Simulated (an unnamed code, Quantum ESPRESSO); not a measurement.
# Li(110), 5 layers, one monolayer of Al on hollow sites: vacuum level and surface dipole, part 2 of 6

Wanted: work functions and the surface dipole of Li(110), 5 layers, one monolayer of Al on hollow sites at several levels, with their cost.

Quantum ESPRESSO 7.5; plane-wave DFT, PBE, GBRV ultrasoft pseudopotentials; geometry and cross-check by the unnamed code with PAW datasets.

So far. Step 2 (Geometry from the unnamed code): The relaxation lowers the energy by 21 meV an atom. Held were the atoms numbered 1, 2 and 3; the forces quoted are those on the free ones.

**3. Self-consistent run**

The two faces differ, so the slab has a dipole. tefield with eamp = 0 and dipfield cancel the false field of the periodic images; the ramp (emaxpos, eopreg) must lie in the vacuum. pw.x drops all symmetry for this, which costs k-points.

Level of this step: plane-wave DFT, PBE, GBRV ultrasoft pseudopotentials (Quantum ESPRESSO 7.5).

scf.in

```
&control
  prefix = 'scf'
  outdir = './out'
  pseudo_dir = './pseudo'
  calculation = 'scf'
  tprnfor = .true.
  tefield = .true.
  dipfield = .true.
/
&system
  ibrav = 0
  nat = 6
  ntyp = 2
  ecutwfc = 40
  ecutrho = 200
  occupations = 'smearing'
  smearing = 'mv'
  degauss = 0.02
  edir = 3
  emaxpos = 0.97
  eopreg = 0.04
  eamp = 0.0
/
&electrons
  conv_thr = 1e-07
  mixing_beta = 0.4
  electron_maxstep = 120
  mixing_mode = 'local-TF'
/
ATOMIC_SPECIES
  Li  6.9400  li_pbe_v1.4.uspp.F.UPF
  Al  26.9815  al_pbe_v1.uspp.F.UPF
CELL_PARAMETERS angstrom
  2.46780266630000 -1.74500000000000 0.00000000000000
  2.46780266630000 1.74500000000000 0.00000000000000
  0.00000000000000 0.00000000000000 28.87121066540000
ATOMIC_POSITIONS crystal
  Li  0.000000000000 0.000000000000 0.287483614600
  Li  0.500000000000 0.500000000000 0.372959859300
  Li  0.000000000000 0.000000000000 0.458436103900
  Li  0.484532965065 0.484532965065 0.541643534801
  Li  -0.025977830422 -0.025977830422 0.626266109717
  Al  0.391323315581 0.391323315581 0.701278895243
K_POINTS automatic
  8 8 1 0 0 0
```

Run with:

```sh
$ OMP_NUM_THREADS=1 mpirun -n 2 pw.x -nk 2 -in scf.in > scf.out
```

Log:

```text
Program PWSCF v.7.5 starts
[citation notice left out]

     Parallel version (MPI & OpenMP), running on       2 processor cores
     Number of MPI processes:                 2
     Threads/MPI process:                     1

     MPI processes distributed on     1 nodes
[...]
Current dimensions of program PWSCF are:
     Max number of different atomic species (ntypx) = 10
     Max number of k-points (npk) =  40000
     Max angular momentum in pseudopotentials (lmaxx) =  4
     Presently no symmetry can be used with electric field

     K-points division:     npool     =       2
     Subspace diagonalization in iterative solution of the eigenvalue problem:
     a serial algorithm will be used

     G-vector sticks info
     --------------------
     sticks:   dense  smooth     PW     G-vecs:    dense   smooth      PW
     Sum         483     395    129                80083    57473   10565

     Using Slab Decomposition

     bravais-lattice index     =            0
     lattice parameter (alat)  =       5.7116  a.u.
     unit-cell volume          =    1678.0212 (a.u.)^3
     number of atoms/cell      =            6
     number of atomic types    =            2
     number of electrons       =        18.00
     number of Kohn-Sham states=           13
     kinetic-energy cutoff     =      40.0000  Ry
     charge density cutoff     =     200.0000  Ry
     scf convergence threshold =      1.0E-07
     mixing beta               =       0.4000
     number of iterations used =            8  local-TF  mixing
     Exchange-correlation= SLA  PW   PBE  PBE
                           (   1   4   3   4   0   0   0)

     celldm(1)=   5.711562  celldm(2)=   0.000000  celldm(3)=   0.000000
     celldm(4)=   0.000000  celldm(5)=   0.000000  celldm(6)=   0.000000

     crystal axes: (cart. coord. in units of alat)
               a(1) = (   0.816497  -0.577350   0.000000 )
               a(2) = (   0.816497   0.577350   0.000000 )
               a(3) = (   0.000000   0.000000   9.552322 )

     reciprocal axes: (cart. coord. in units 2 pi/alat)
               b(1) = (  0.612372 -0.866025  0.000000 )
               b(2) = (  0.612372  0.866025 -0.000000 )
               b(3) = ( -0.000000  0.000000  0.104687 )

     PseudoPot. # 1 for Li read from file:
     ./pseudo/li_pbe_v1.4.uspp.F.UPF
     Pseudo is Ultrasoft, Zval =  3.0
     Generated by new atomic code, or converted to UPF format
     Using radial grid of  751 points,  5 beta functions with:
                l(1) =   0
                l(2) =   0
                l(3) =   0
                l(4) =   1
                l(5) =   1
     Q(r) pseudized with 10 coefficients,  rinner =    1.150   1.150   1.150

     PseudoPot. # 2 for Al read from file:
     ./pseudo/al_pbe_v1.uspp.F.UPF
     Pseudo is Ultrasoft + core correction, Zval =  3.0
     Generated by new atomic code, or converted to UPF format
     Using radial grid of  893 points,  3 beta functions with:
                l(1) =   0
                l(2) =   1
                l(3) =   2
     Q(r) pseudized with  8 coefficients,  rinner =    0.900   0.900   0.900
                                                       0.900   0.900

     atomic species   valence    mass     pseudopotential
     Li                3.00     6.94000     Li( 1.00)
     Al                3.00    26.98150     Al( 1.00)

     No symmetry found

   Cartesian axes

     site n.     atom                  positions (alat units)
         1        Li     tau(   1) = (   0.0000000   0.0000000   2.7461360  )
         2        Li     tau(   2) = (   0.8164966   0.0000000   3.5626325  )
         3        Li     tau(   3) = (   0.0000000   0.0000000   4.3791291  )
         4        Li     tau(   4) = (   0.7912390   0.0000000   5.1739533  )
         5        Li     tau(   5) = (  -0.0424216  -0.0000000   5.9822953  )
         6        Al     tau(   6) = (   0.6390283   0.0000000   6.6988416  )

     number of k points=    34  Marzari-Vanderbilt smearing, width (Ry)=  0.0200
                       cart. coord. in units 2pi/alat
        k(    1) = (   0.0000000   0.0000000   0.0000000), wk =   0.0312500
        k(    2) = (   0.0765466   0.1082532   0.0000000), wk =   0.0625000
        k(    3) = (   0.1530931   0.2165064   0.0000000), wk =   0.0625000
        k(    4) = (   0.2296397   0.3247595   0.0000000), wk =   0.0625000
        k(    5) = (  -0.3061862  -0.4330127   0.0000000), wk =   0.0312500
        k(    6) = (   0.0765466  -0.1082532   0.0000000), wk =   0.0625000
        k(    7) = (   0.1530931   0.0000000   0.0000000), wk =   0.0625000
        k(    8) = (   0.2296397   0.1082532   0.0000000), wk =   0.0625000
        k(    9) = (   0.3061862   0.2165064   0.0000000), wk =   0.0625000
        k(   10) = (  -0.2296397  -0.5412659   0.0000000), wk =   0.0625000
[...]
k(   34) = (  -0.6123724   0.0000000   0.0000000), wk =   0.0312500

     Dense  grid:    80083 G-vectors     FFT dimensions: (  25,  25, 250)

     Smooth grid:    57473 G-vectors     FFT dimensions: (  24,  24, 225)

     Initial potential from superposition of free atoms

     starting charge      15.7438, renormalised to      18.0000

     negative rho (up, down):  1.333E-04 0.000E+00

     Adding external electric field

     Computed dipole along edir(3) :
        Dipole               -5.6838 Ry au,        -14.4468 Debye
        Dipole field         -0.0426 Ry au,

        Potential amp.        4.4588 Ry
        Total length         52.3763 bohr

     Starting wfcs are   29 randomized atomic wfcs

     Self-consistent Calculation

     iteration #  1     ecut=    40.00 Ry     beta= 0.40
     Davidson diagonalization with overlap
     ethr =  1.00E-02,  avg # of iterations = 13.1

     negative rho (up, down):  9.301E-02 0.000E+00

     Adding external electric field

     Computed dipole along edir(3) :
        Dipole               -0.4457 Ry au,         -1.1328 Debye
        Dipole field         -0.0033 Ry au,

        Potential amp.        0.3496 Ry
        Total length         52.3763 bohr

     total energy              =     -82.16735579 Ry
     estimated scf accuracy    <     249.09123337 Ry

     iteration #  2     ecut=    40.00 Ry     beta= 0.40
[...]
negative rho (up, down):  5.787E-02 0.000E+00

[...]
Dipole               -0.5966 Ry au,         -1.5164 Debye
[...]
total energy              =     -79.66457490 Ry
     estimated scf accuracy    <      26.68118650 Ry

     iteration # 12     ecut=    40.00 Ry     beta= 0.40
[...]
negative rho (up, down):  4.169E-02 0.000E+00

[...]
Dipole               -1.2477 Ry au,         -3.1715 Debye
[...]
total energy              =     -79.39850446 Ry
     estimated scf accuracy    <      22.17835390 Ry

[... 25 further iterations ...]
     iteration # 38     ecut=    40.00 Ry     beta= 0.40
[...]
negative rho (up, down):  4.708E-04 0.000E+00

[...]
Dipole               -0.0852 Ry au,         -0.2166 Debye
[...]
total energy              =     -79.00345283 Ry
     estimated scf accuracy    <       0.00152962 Ry

     iteration # 39     ecut=    40.00 Ry     beta= 0.40
[...]
negative rho (up, down):  3.943E-04 0.000E+00

[...]
Dipole               -0.0906 Ry au,         -0.2303 Debye
[...]
total energy              =     -79.00344757 Ry
     estimated scf accuracy    <       0.00062447 Ry

     iteration # 40     ecut=    40.00 Ry     beta= 0.40
[...]
negative rho (up, down):  4.603E-04 0.000E+00

[...]
Dipole               -0.0942 Ry au,         -0.2394 Debye
[...]
total energy              =     -79.00345661 Ry
     estimated scf accuracy    <       0.00001187 Ry

     iteration # 41     ecut=    40.00 Ry     beta= 0.40
[...]
negative rho (up, down):  4.597E-04 0.000E+00

[...]
Dipole               -0.0944 Ry au,         -0.2401 Debye
[...]
total energy              =     -79.00345780 Ry
     estimated scf accuracy    <       0.00001248 Ry

     iteration # 42     ecut=    40.00 Ry     beta= 0.40
[...]
negative rho (up, down):  3.771E-04 0.000E+00

[...]
Dipole               -0.0956 Ry au,         -0.2429 Debye
[...]
total energy              =     -79.00345671 Ry
     estimated scf accuracy    <       0.00002106 Ry

     iteration # 43     ecut=    40.00 Ry     beta= 0.40
[...]
negative rho (up, down):  2.366E-04 0.000E+00

[...]
Dipole               -0.0959 Ry au,         -0.2436 Debye
[...]
total energy              =     -79.00345523 Ry
     estimated scf accuracy    <       0.00000159 Ry

     iteration # 44     ecut=    40.00 Ry     beta= 0.40
[...]
negative rho (up, down):  1.348E-04 0.000E+00

[...]
Dipole               -0.0956 Ry au,         -0.2430 Debye
[...]
total energy              =     -79.00345428 Ry
     estimated scf accuracy    <       0.00000067 Ry

     iteration # 45     ecut=    40.00 Ry     beta= 0.40
[...]
negative rho (up, down):  6.786E-05 0.000E+00

[...]
Dipole               -0.0963 Ry au,         -0.2448 Debye
[...]
total energy              =     -79.00345373 Ry
     estimated scf accuracy    <       0.00000543 Ry

     iteration # 46     ecut=    40.00 Ry     beta= 0.40
[...]
negative rho (up, down):  6.660E-05 0.000E+00

[...]
Dipole               -0.0963 Ry au,         -0.2447 Debye
[...]
total energy              =     -79.00345382 Ry
     estimated scf accuracy    <       0.00000246 Ry

     iteration # 47     ecut=    40.00 Ry     beta= 0.40
[...]
negative rho (up, down):  6.344E-05 0.000E+00

[...]
Dipole               -0.0954 Ry au,         -0.2425 Debye
[...]
End of self-consistent calculation

          k = 0.0000 0.0000 0.0000 (  7183 PWs)   bands (ev):

   -48.0448 -47.6228 -47.5760 -47.5456 -47.3306  -8.2149  -4.3870  -3.9751
    -3.3251  -2.5290  -1.6016  -0.8351   1.9086

          k = 0.0765 0.1083 0.0000 (  7203 PWs)   bands (ev):

   -48.0436 -47.6216 -47.5747 -47.5445 -47.3294  -7.9386  -4.1688  -3.7555
    -3.1018  -2.2967  -1.3519  -0.5568   2.1324

          k = 0.1531 0.2165 0.0000 (  7168 PWs)   bands (ev):

   -48.0408 -47.6187 -47.5716 -47.5420 -47.3265  -7.1150  -3.5147  -3.1024
    -2.4474  -1.6257  -0.6348   0.2608   1.4878

          k = 0.2296 0.3248 0.0000 (  7161 PWs)   bands (ev):

   -48.0380 -47.6158 -47.5684 -47.5396 -47.3236  -5.7670  -2.4360  -2.0762
    -1.5900  -1.1626  -0.6681   0.1451   1.4943

          k =-0.3062-0.4330 0.0000 (  7150 PWs)   bands (ev):

   -48.0369 -47.6146 -47.5671 -47.5386 -47.3224  -4.2957  -3.3554  -1.0080
    -0.9567  -0.8564  -0.7316  -0.5956   1.9127

          k = 0.0765-0.1083 0.0000 (  7203 PWs)   bands (ev):

   -48.0436 -47.6216 -47.5747 -47.5445 -47.3294  -7.9386  -4.1688  -3.7555
    -3.1018  -2.2967  -1.3519  -0.5568   2.1328

[...]
the Fermi energy is    -0.9912 ev

!    total energy              =     -79.00345386 Ry
     estimated scf accuracy    <       0.00000002 Ry
     smearing contrib. (-TS)   =      -0.00020394 Ry
     internal energy E=F+TS    =     -79.00324991 Ry

     The total energy is F=E-TS. E is the sum of the following terms:
     one-electron contribution =    -353.21541784 Ry
     hartree contribution      =     170.02149077 Ry
     xc contribution           =     -20.96127526 Ry
     ewald contribution        =     125.15188427 Ry
     electric field correction =       0.00006814 Ry

     convergence has been achieved in  47 iterations

     negative rho (up, down):  6.344E-05 0.000E+00

     Forces acting on atoms (cartesian axes, Ry/au):

     atom    1 type  1   force =     0.00000184   -0.00000019    0.00381790
     atom    2 type  1   force =     0.00000307   -0.00000038   -0.00211199
     atom    3 type  1   force =    -0.00001322    0.00000019   -0.00186897
     atom    4 type  1   force =    -0.00006218    0.00000014   -0.00007971
     atom    5 type  1   force =    -0.00005769    0.00000036    0.00020046
     atom    6 type  2   force =     0.00012817   -0.00000012    0.00004233

     Total force =     0.004754     Total SCF correction =     0.000187

[...]
=------------------------------------------------------------------------------=
   JOB DONE.
=------------------------------------------------------------------------------=
[key lines of the parts left out:]
Dipole field         -0.0007 Ry au,
```

Numbers from this step:

| Quantity | Value |
| --- | --- |
| free energy | -1074.8967 eV |
| Fermi energy | -0.9912 eV |
| dipole along the normal | -0.05049 e·Å |

The run needed 47 iterations to bring the estimated error under 1e-07 Ry; the largest force on any atom, held or free, is 0.10 eV/Å.

**4. Potential by pp.x**

The vacuum level is read from the electrostatic potential (plot_num = 11), averaged over planes.

pot.in

```
&inputpp
  prefix = 'scf'
  outdir = './out'
  filplot = 'pot.dat'
  plot_num = 11
/
```

Run with:

```sh
$ OMP_NUM_THREADS=1 mpirun -n 2 pp.x -in pot.in > pot.out
```

Log:

```text
[banner, memory and clock lines left out]
Program POST-PROC v.7.5 starts

          URL

     ./out/scf.save/

     IMPORTANT: XC functional enforced from input :
     Exchange-correlation= PBE
                           (   1   4   3   4   0   0   0)
     Any further DFT definition will be discarded
     Please, verify this is what you really want

     negative rho (up, down):  6.344E-05 0.000E+00

     Adding external electric field

     Computed dipole along edir(3) :
        Dipole               -0.0954 Ry au,         -0.2425 Debye
        Dipole field         -0.0007 Ry au,

        Potential amp.        0.0748 Ry
        Total length         52.3763 bohr

     Calling punch_plot, plot_num =  11

     Adding external electric field

     Computed dipole along edir(3) :
        Dipole               -0.0954 Ry au,         -0.2425 Debye
        Dipole field         -0.0007 Ry au,

        Potential amp.        0.0748 Ry
        Total length         52.3763 bohr

     Writing data to file  pot.dat
     Message from routine chdens:
     namelist plot not found or invalid, exiting
```

Read from the output:

- work function of the upper face: 4.323 eV
- slope of the potential above: 2.53e-4 eV/Å
- upper vacuum line continued to the top atoms, over the Fermi level: 4.321 eV
- work function of the lower face: 3.262 eV
- slope of the potential below: -7.11e-4 eV/Å
- lower vacuum line continued to the bottom atoms, over the Fermi level: 3.258 eV

The potential energy, planar mean oscillates, so the rows of the table below give means over windows of 1 Å about each position, cut where the curve ends. Its maxima inside the range that stand out by 2 % of the span (Å: eV): 9.5: 1.84, 12.0: 1.87, 14.4: 1.73, 16.9: 1.75, 18.9: 0.736, 27.5: 4.32. Its minima: 8.2: -2.72, 10.7: -2.44, 13.3: -2.35, 15.6: -2.36, 18.0: -2.15, 20.2: -11.0.

Electrostatic potential energy of an electron, with the sawtooth; zero at the Fermi level. Potential energy, planar mean against z; means over each step:

z (Å), potential energy, planar mean (eV) and a bar from the least value:
```
        0        3.3 ############################
        1        3.3 ###########################
        2        3.3 ###########################
        3        3.3 ###########################
        4        3.3 ###########################
        5        3.2 ###########################
        6        3.0 ###########################
        7        1.8 ########################
        8       -1.8 ###############
        9        0.2 ####################
       10        0.4 #####################
       11       -1.5 ################
       12        1.5 #######################
       13       -1.5 ################
       14        0.4 #####################
       15        0.0 ###################
       16       -1.1 #################
       17        1.3 #######################
       18       -1.6 ################
       19       -0.1 ###################
       20       -8.1 
       21       -2.7 #############
       22        3.5 ############################
       23        4.2 ##############################
       24        4.3 ##############################
       25        4.3 ##############################
       26        4.3 ##############################
       27        4.3 ##############################
       28        4.2 ##############################
```

Electrostatic potential energy in the ca plane at fractional y = 0.000, with atoms of Li within 0.2 Å of it. With pseudopotentials it is smooth inside the atoms' cores, unlike the true potential.

Ten even steps from '0' (-14 eV) to '9' (4 eV), each cell a mean:
```
88862002688888887300057888899999999999999999
88875335788888887621367877889999999999999999
88887777888888888766778766788999999999999999
88988888898888888888888765678999999999999999
88988778888888898888888766688999999999999999
88886556888888888766788877789999999999999999
88863003688888887621368888899999999999999999
98861001588999887300057889999999999999999999
```
Columns run along c (16.0 Å, from fractional 0.39 to 0.94 of the cell; values clipped at the 3rd and 97th percentile), rows up along a (3.0 Å). Atoms in or near the plane, at fractional coordinates: Li at (0.46, 0.00), Li at (0.63, 0.97).

The vacuum is flat to 0.7 meV/Å, so its level is well defined. Inside the slab the curve depends on the local part of the pseudopotentials; only the vacuum level has a meaning of its own.

**5. Planar and running averages**

A running mean over one period damps the atomic wiggles and leaves the mean of this pseudopotential's potential.

avg.in

```
1
pot.dat
1.0
468
3
4.6634711690
```

Run with:

```sh
$ OMP_NUM_THREADS=1 average.x < avg.in > avg.out
```

Log:

```text
[banner, memory and clock lines left out]
Program AVERAGE v.7.5 starts

          URL

     Reading header from file  pot.dat
     Reading data from file  pot.dat
     Output written to file avg.dat

[...]
```

This step gave:

```
average.x's running mean inside the slab, on the run's own zero                  : -1.135 eV
mean potential by an exact Fourier window inside the slab, on the run's own zero : -1.135 eV
```

The potential energy (planar mean) oscillates, so the rows of the table below give means over windows of 1 Å about each position, cut where the curve ends. Its maxima inside the range that stand out by 2 % of the span (Å: eV): 9.5: 1.85, 12.0: 1.87, 14.4: 1.73, 16.8: 1.75, 19.0: 0.739, 27.9: 4.32. Its minima: 8.2: -2.73, 10.7: -2.44, 13.3: -2.35, 15.7: -2.37, 18.1: -2.16, 20.2: -11.1.

Electrostatic potential energy of an electron, with the sawtooth; zero at the Fermi level; window 2.4678 Å. Table of potential energy by z; means over each step:

| z (Å) | planar mean (eV) | running mean (eV) |
| --- | --- | --- |
| 0 | 3.34 | 3.56 |
| 1 | 3.26 | 3.33 |
| 2 | 3.26 | 3.26 |
| 3 | 3.26 | 3.26 |
| 4 | 3.26 | 3.25 |
| 5 | 3.23 | 3.18 |
| 6 | 3.02 | 2.78 |
| 7 | 1.84 | 1.18 |
| 8 | -1.80 | -0.303 |
| 9 | 0.169 | -0.306 |
| 10 | 0.449 | -0.183 |
| 11 | -1.55 | -0.169 |
| 12 | 1.47 | -0.139 |
| 13 | -1.47 | -0.133 |
| 14 | 0.440 | -0.225 |
| 15 | -0.0463 | -0.222 |
| 16 | -1.12 | -0.181 |
| 17 | 1.28 | -0.160 |
| 18 | -1.62 | -0.325 |
| 19 | -0.0446 | -2.69 |
| 20 | -8.15 | -4.42 |
| 21 | -2.64 | -2.69 |
| 22 | 3.50 | 2.17 |
| 23 | 4.25 | 4.08 |
| 24 | 4.32 | 4.30 |
| 25 | 4.32 | 4.32 |
| 26 | 4.32 | 4.32 |
| 27 | 4.32 | 4.30 |
| 28 | 4.21 | 4.04 |

Where the running mean is not flat inside, average.x's window, rounded to the grid, doesn't match the spacings there.

(Continued in part 3 of 6.)

[Logs are printed without paths, hosts, clocks, repeated set-up lines and the standing remarks that a program may print on its own settings, such as how far it seeks lower states.]

[Hosts, paths, dates, database ids (printed as entryN), source tags and the programs' standing remarks are cut or masked in the printed files.]

[Maps of the electrostatic potential energy from the unnamed code leave out the sawtooth potential of an applied field or a dipole correction, so their vacuum need not be flat; planar profiles and work functions include it.]
